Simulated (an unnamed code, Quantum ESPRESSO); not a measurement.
**TmGa3 (Pm-3m): zone-centre phonons**

Wanted: the vibrations of TmGa3 (Pm-3m) at Γ, by two programs.

Program: Quantum ESPRESSO 7.5. Level of theory: DFT PBEsol, scalar-relativistic, plane waves, PseudoDojo norm-conserving, 4f in core pseudopotentials. Results are calculated unless marked as measured.

**1. Starting point**

It takes space group Pm-3m (No. 221, cubic). Conventional cell: a = 4.188 Å, b = 4.188 Å, c = 4.188 Å, α = 90.00°, β = 90.00°, γ = 90.00°. Tm has 12 Ga at 2.96 Å nearest. Nearest to Ga lie 4 Tm at 2.96 Å and 8 Ga at 2.96 Å. Farther neighbours are not listed.

**2. A first look**

Before anything dear is run, a loose run with smearing shows whether this is a metal and how far the cell is from rest.

File probe.in:

```
&CONTROL
  calculation = 'scf'
  prefix      = 'x'
  outdir      = './tmp'
  pseudo_dir  = './pseudo'
  tprnfor     = .true.
  tstress     = .true.
  verbosity   = 'high'
/
&SYSTEM
  ibrav       = 1
  celldm(1)   = 7.91417301
  nat         = 4
  ntyp        = 2
  ecutwfc     = 80.0
  input_dft   = 'pbesol'
  occupations = 'smearing'
  smearing    = 'gaussian'
  degauss     = 0.01
/
&ELECTRONS
  conv_thr         = 1.0d-07
  mixing_beta      = 0.7
  electron_maxstep = 100
/
ATOMIC_SPECIES
 Tm    168.9342  Tm.upf
 Ga     69.7230  Ga.upf
ATOMIC_POSITIONS crystal
 Tm     0.000000000   0.000000000   0.000000000
 Ga     0.000000000   0.500000000   0.500000000
 Ga     0.500000000   0.000000000   0.500000000
 Ga     0.500000000   0.500000000   0.000000000
K_POINTS automatic
 4 4 4 0 0 0
```

Command:

```bash
$ OMP_NUM_THREADS=1 mpirun -n 4 pw.x -nk 4 -in probe.in > probe.out
```

The program printed:

```text
[banners, grids, parts of the stress and lines that vanish by symmetry left out]
Program PWSCF v.7.5
     IMPORTANT: XC functional enforced from input :
     Exchange-correlation= PBESOL
                           (   1   4  10   8   0   0   0)
[...]
kinetic-energy cutoff     =      80.0000  Ry
     charge density cutoff     =     320.0000  Ry
     scf convergence threshold =      1.0E-07
[...]
Exchange-correlation= PBESOL
                           (   1   4  10   8   0   0   0)
[...]
48 Sym. Ops., with inversion, found
[...]
(     0          1          0      )
                  (     0          0          1      )
[...]
(  0.0000000  1.0000000  0.0000000 )
                  (  0.0000000  0.0000000  1.0000000 )
[...]
(     0         -1          0      )
[...]
(     1          0          0      )
[...]
( -1.0000000  0.0000000  0.0000000 )
                  (  0.0000000  1.0000000  0.0000000 )
[...]
number of k points=    10  Gaussian smearing, width (Ry)=  0.0100
[...]
End of self-consistent calculation
[...]
the Fermi energy is    12.8474 ev
!    total energy              =    -549.78295988 Ry
[...]
convergence has been achieved in   6 iterations
[...]
atom    1 type  1   force =     0.00000000    0.00000000    0.00000000
     atom    2 type  2   force =     0.00000000    0.00000000    0.00000000
     atom    3 type  2   force =     0.00000000    0.00000000    0.00000000
     atom    4 type  2   force =     0.00000000    0.00000000    0.00000000
[...]
Total force =     0.000000     Total SCF correction =     0.000000
[...]
total   stress  (Ry/bohr**3)                   (kbar)     P=       -5.93
[...]
XML data file, charge density, pseudopotentials, collected wavefunctions

   JOB DONE.
```

Wall time 8.3 s (4 MPI ranks of Arm Neoverse V1, shared host).

Read from the output:

```yaml
volume_per_atom: 18.36 Å³
pressure: -0.593 GPa
gap_on_the_k_mesh: 0 eV
```

No gap opens on this mesh, so smearing is kept; the start stands at -0.59 GPa.

**3. Relaxing the cell and atoms**

The relaxation runs at a cutoff a fifth above that of the response, since stress converges more slowly with the basis than frequencies do. Forces and stress are brought to rest with tight thresholds.

File relax.in:

```
&CONTROL
  calculation   = 'vc-relax'
  prefix        = 'x'
  outdir        = './tmp'
  pseudo_dir    = './pseudo'
  tprnfor       = .true.
  tstress       = .true.
  forc_conv_thr = 2.0d-05
  etot_conv_thr = 1.0d-07
  nstep         = 40
/
&SYSTEM
  ibrav       = 1
  celldm(1)   = 7.91417301
  nat         = 4
  ntyp        = 2
  ecutwfc     = 96
  input_dft   = 'pbesol'
  occupations = 'smearing'
  smearing    = 'mv'
  degauss     = 0.02
/
&ELECTRONS
  conv_thr         = 1.0d-11
  mixing_beta      = 0.7
  electron_maxstep = 100
/
&IONS
/
&CELL
  press_conv_thr = 0.2
/
ATOMIC_SPECIES
 Tm    168.9342  Tm.upf
 Ga     69.7230  Ga.upf
ATOMIC_POSITIONS crystal
 Tm     0.000000000   0.000000000   0.000000000
 Ga     0.000000000   0.500000000   0.500000000
 Ga     0.500000000   0.000000000   0.500000000
 Ga     0.500000000   0.500000000   0.000000000
K_POINTS automatic
 10 10 10 0 0 0
```

Command:

```bash
$ OMP_NUM_THREADS=1 mpirun -n 4 pw.x -nk 4 -in relax.in > relax.out
```

The program printed:

```text
[banners, grids, parts of the stress and lines that vanish by symmetry left out]
[banner, memory and clock lines left out]
Program PWSCF v.7.5

[...]
Exchange-correlation= PBESOL
                           (   1   4  10   8   0   0   0)
[...]
kinetic-energy cutoff     =      96.0000  Ry
     charge density cutoff     =     384.0000  Ry
     scf convergence threshold =      1.0E-11
[...]
energy convergence thresh.=      1.0E-07
     force convergence thresh. =      2.0E-05
     press convergence thresh. =      2.0E-01
     Exchange-correlation= PBESOL
                           (   1   4  10   8   0   0   0)
[...]
48 Sym. Ops., with inversion, found
[...]
number of k points=    56  Marzari-Vanderbilt smearing, width (Ry)=  0.0200
[...]
End of self-consistent calculation
[...]
the Fermi energy is    12.7384 ev
!    total energy              =    -549.77776049 Ry
[...]
convergence has been achieved in   9 iterations
[...]
atom    1 type  1   force =     0.00000000    0.00000000    0.00000000
     atom    2 type  2   force =     0.00000000    0.00000000    0.00000000
     atom    3 type  2   force =     0.00000000    0.00000000    0.00000000
     atom    4 type  2   force =     0.00000000    0.00000000    0.00000000
     Total force =     0.000000     Total SCF correction =     0.000000
[...]
total   stress  (Ry/bohr**3)                   (kbar)     P=      -13.25
[...]
number of bfgs steps    =   0
[...]
CELL_PARAMETERS (alat=  7.91417301)
[...]
ATOMIC_POSITIONS (crystal)
Tm               0.0000000000        0.0000000000        0.0000000000
Ga               0.0000000000        0.5000000000        0.5000000000
Ga               0.5000000000        0.0000000000        0.5000000000
Ga               0.5000000000        0.5000000000        0.0000000000
[...]
New effective cutoffs (rho, wfc):  385.59   96.43
[...]
End of self-consistent calculation
[...]
the Fermi energy is    12.8450 ev
!    total energy              =    -549.77800357 Ry
[...]
convergence has been achieved in   8 iterations
[...]
atom    1 type  1   force =     0.00000000    0.00000000    0.00000000
     atom    2 type  2   force =     0.00000000    0.00000000    0.00000000
     atom    3 type  2   force =     0.00000000    0.00000000    0.00000000
     atom    4 type  2   force =     0.00000000    0.00000000    0.00000000
     Total force =     0.000000     Total SCF correction =     0.000000
[...]
total   stress  (Ry/bohr**3)                   (kbar)     P=       -8.13
[...]
number of bfgs steps    =   1
[...]
CELL_PARAMETERS (alat=  7.91417301)
[...]
ATOMIC_POSITIONS (crystal)
[...]
New effective cutoffs (rho, wfc):  388.21   97.08
[...]
End of self-consistent calculation
[...]
the Fermi energy is    13.0066 ev
!    total energy              =    -549.77814457 Ry
[...]
convergence has been achieved in   9 iterations
[...]
atom    1 type  1   force =     0.00000000    0.00000000    0.00000000
     atom    2 type  2   force =     0.00000000    0.00000000    0.00000000
     atom    3 type  2   force =     0.00000000    0.00000000    0.00000000
     atom    4 type  2   force =     0.00000000    0.00000000    0.00000000
     Total force =     0.000000     Total SCF correction =     0.000000
[...]
total   stress  (Ry/bohr**3)                   (kbar)     P=       -0.13
[...]
number of bfgs steps    =   2
[...]
CELL_PARAMETERS (alat=  7.91417301)
[...]
ATOMIC_POSITIONS (crystal)
[...]
New effective cutoffs (rho, wfc):  388.25   97.10
[...]
End of self-consistent calculation
[...]
the Fermi energy is    13.0091 ev
!    total energy              =    -549.77814460 Ry
[...]
convergence has been achieved in   6 iterations
[...]
atom    1 type  1   force =     0.00000000    0.00000000    0.00000000
     atom    2 type  2   force =     0.00000000    0.00000000    0.00000000
     atom    3 type  2   force =     0.00000000    0.00000000    0.00000000
     atom    4 type  2   force =     0.00000000    0.00000000    0.00000000
     Total force =     0.000000     Total SCF correction =     0.000000
[...]
total   stress  (Ry/bohr**3)                   (kbar)     P=        0.00
[...]
bfgs converged in   4 scf cycles and   3 bfgs steps
[...]
End of BFGS Geometry Optimization
     Final enthalpy           =    -549.7781446011 Ry
     File ./tmp/x.bfgs deleted, as requested
[...]
CELL_PARAMETERS (alat=  7.91417301)
[...]
ATOMIC_POSITIONS (crystal)
[...]
Ga               0.5000000000        0.0000000000        0.5000000000
Ga               0.5000000000        0.5000000000        0.0000000000
[...]
Final scf calculation at the relaxed structure.
[...]
kinetic-energy cutoff     =      96.0000  Ry
     charge density cutoff     =     384.0000  Ry
     scf convergence threshold =      1.0E-13
[...]
press convergence thresh. =      2.0E-01
     Exchange-correlation= PBESOL
                           (   1   4  10   8   0   0   0)
[...]
48 Sym. Ops., with inversion, found
[...]
number of k points=    56  Marzari-Vanderbilt smearing, width (Ry)=  0.0200
[...]
c_bands:  1 eigenvalues not converged
     c_bands:  1 eigenvalues not converged
     c_bands:  1 eigenvalues not converged
     c_bands:  1 eigenvalues not converged
[...]
End of self-consistent calculation
[...]
the Fermi energy is    13.0091 ev
!    total energy              =    -549.77814332 Ry
[...]
convergence has been achieved in  11 iterations
[...]
atom    1 type  1   force =     0.00000000    0.00000000    0.00000000
     atom    2 type  2   force =     0.00000000    0.00000000    0.00000000
     atom    3 type  2   force =     0.00000000    0.00000000    0.00000000
     atom    4 type  2   force =     0.00000000    0.00000000    0.00000000
     Total force =     0.000000     Total SCF correction =     0.000000
[...]
total   stress  (Ry/bohr**3)                   (kbar)     P=        0.00
[...]
XML data file, charge density, pseudopotentials, collected wavefunctions
```

Run time: 4.7 min. Hardware: 4 MPI ranks.

Step by step:

| step | energy less that of the first step (eV) | largest force (eV/Å) | pressure (GPa) | volume (Å³) |
| --- | --- | --- | --- | --- |
| 1 | 0.0000 | 0.0000 | -1.32 | 73.45 |
| 2 | -0.0033 | 0.0000 | -0.81 | 72.96 |
| 3 | -0.0052 | 0.0000 | -0.01 | 72.22 |
| 4 | -0.0052 | 0.0000 | 0.00 | 72.21 |
| 5 | -0.0052 | 0.0000 | 0.00 | 72.21 |

| conventional cell, symmetrised | before | after | change |
| --- | --- | --- | --- |
| a (Å) | 4.188 | 4.164 | -0.6 % |
| b (Å) | 4.188 | 4.164 | -0.6 % |
| c (Å) | 4.188 | 4.164 | -0.6 % |
| volume (Å³/atom) | 18.36 | 18.05 | -1.7 % |

The relaxed structure:

```
Tm Ga
1.0
     4.16420    0.00000    0.00000
     0.00000    4.16420    0.00000
     0.00000    0.00000    4.16420
Tm Ga
1 3
Direct
  0.00000 0.00000 0.00000
  0.00000 0.50000 0.50000
  0.50000 0.00000 0.50000
  0.50000 0.50000 0.00000
```

The last row of the table of steps is pw.x's closing run on a basis chosen anew for the final cell, so its energy can jump.

Read from the output:

```
volume per atom : 18.05 Å³
pressure        : 0 GPa
```

The volume changes by -1.7 % from the cell with which this run began.

**4. Ground state**

Perturbation theory inherits every error of the wavefunctions, so the threshold is set near the limit of the arithmetic. Smearing stays on, as the first look found no gap above 0.3 eV.

File scf.in:

```
&CONTROL
  calculation = 'scf'
  prefix      = 'x'
  outdir      = './tmp'
  pseudo_dir  = './pseudo'
  tprnfor     = .true.
  tstress     = .true.
/
&SYSTEM
  ibrav       = 1
  celldm(1)   = 7.86920354
  nat         = 4
  ntyp        = 2
  ecutwfc     = 80.0
  input_dft   = 'pbesol'
  occupations = 'smearing'
  smearing    = 'mv'
  degauss     = 0.02
/
&ELECTRONS
  conv_thr         = 1.0d-12
  mixing_beta      = 0.7
  electron_maxstep = 100
/
ATOMIC_SPECIES
 Tm    168.9342  Tm.upf
 Ga     69.7230  Ga.upf
ATOMIC_POSITIONS crystal
 Tm     0.000000000   0.000000000   0.000000000
 Ga     0.000000000   0.500000000   0.500000000
 Ga     0.500000000   0.000000000   0.500000000
 Ga     0.500000000   0.500000000   0.000000000
K_POINTS automatic
 10 10 10 0 0 0
```

Command:

```bash
$ OMP_NUM_THREADS=1 mpirun -n 4 pw.x -nk 4 -in scf.in > scf.out
```

The program printed:

```text
[banners, grids, parts of the stress and lines that vanish by symmetry left out]
[banner, memory and clock lines left out]
Program PWSCF v.7.5

[...]
Exchange-correlation= PBESOL
                           (   1   4  10   8   0   0   0)
[...]
kinetic-energy cutoff     =      80.0000  Ry
     charge density cutoff     =     320.0000  Ry
     scf convergence threshold =      1.0E-12
[...]
Exchange-correlation= PBESOL
                           (   1   4  10   8   0   0   0)
[...]
48 Sym. Ops., with inversion, found
[...]
number of k points=    56  Marzari-Vanderbilt smearing, width (Ry)=  0.0200
[...]
End of self-consistent calculation
[...]
the Fermi energy is    13.0092 ev
!    total energy              =    -549.77805820 Ry
[...]
convergence has been achieved in   9 iterations
[...]
atom    1 type  1   force =     0.00000000    0.00000000    0.00000000
     atom    2 type  2   force =     0.00000000    0.00000000    0.00000000
     atom    3 type  2   force =     0.00000000    0.00000000    0.00000000
     atom    4 type  2   force =     0.00000000    0.00000000    0.00000000
     Total force =     0.000000     Total SCF correction =     0.000000
[...]
total   stress  (Ry/bohr**3)                   (kbar)     P=       -0.46
[...]
XML data file, charge density, pseudopotentials, collected wavefunctions
```

The job ended after 46 s (4 MPI ranks).

This step gave:

* pressure: -0.04600 GPa

The cell stands at -0.046 GPa, close enough for phonons.

[end of part 1 of 4]

[Host names and launcher messages were left out of these logs when they were recorded.]

[Logs are printed without paths, hosts, clocks, repeated set-up lines and the standing remarks that a program may print on its own settings, such as how far it seeks lower states.]

[Hosts, paths, dates, database ids (printed as entryN), source tags and the programs' standing remarks are cut or masked in the printed files.]
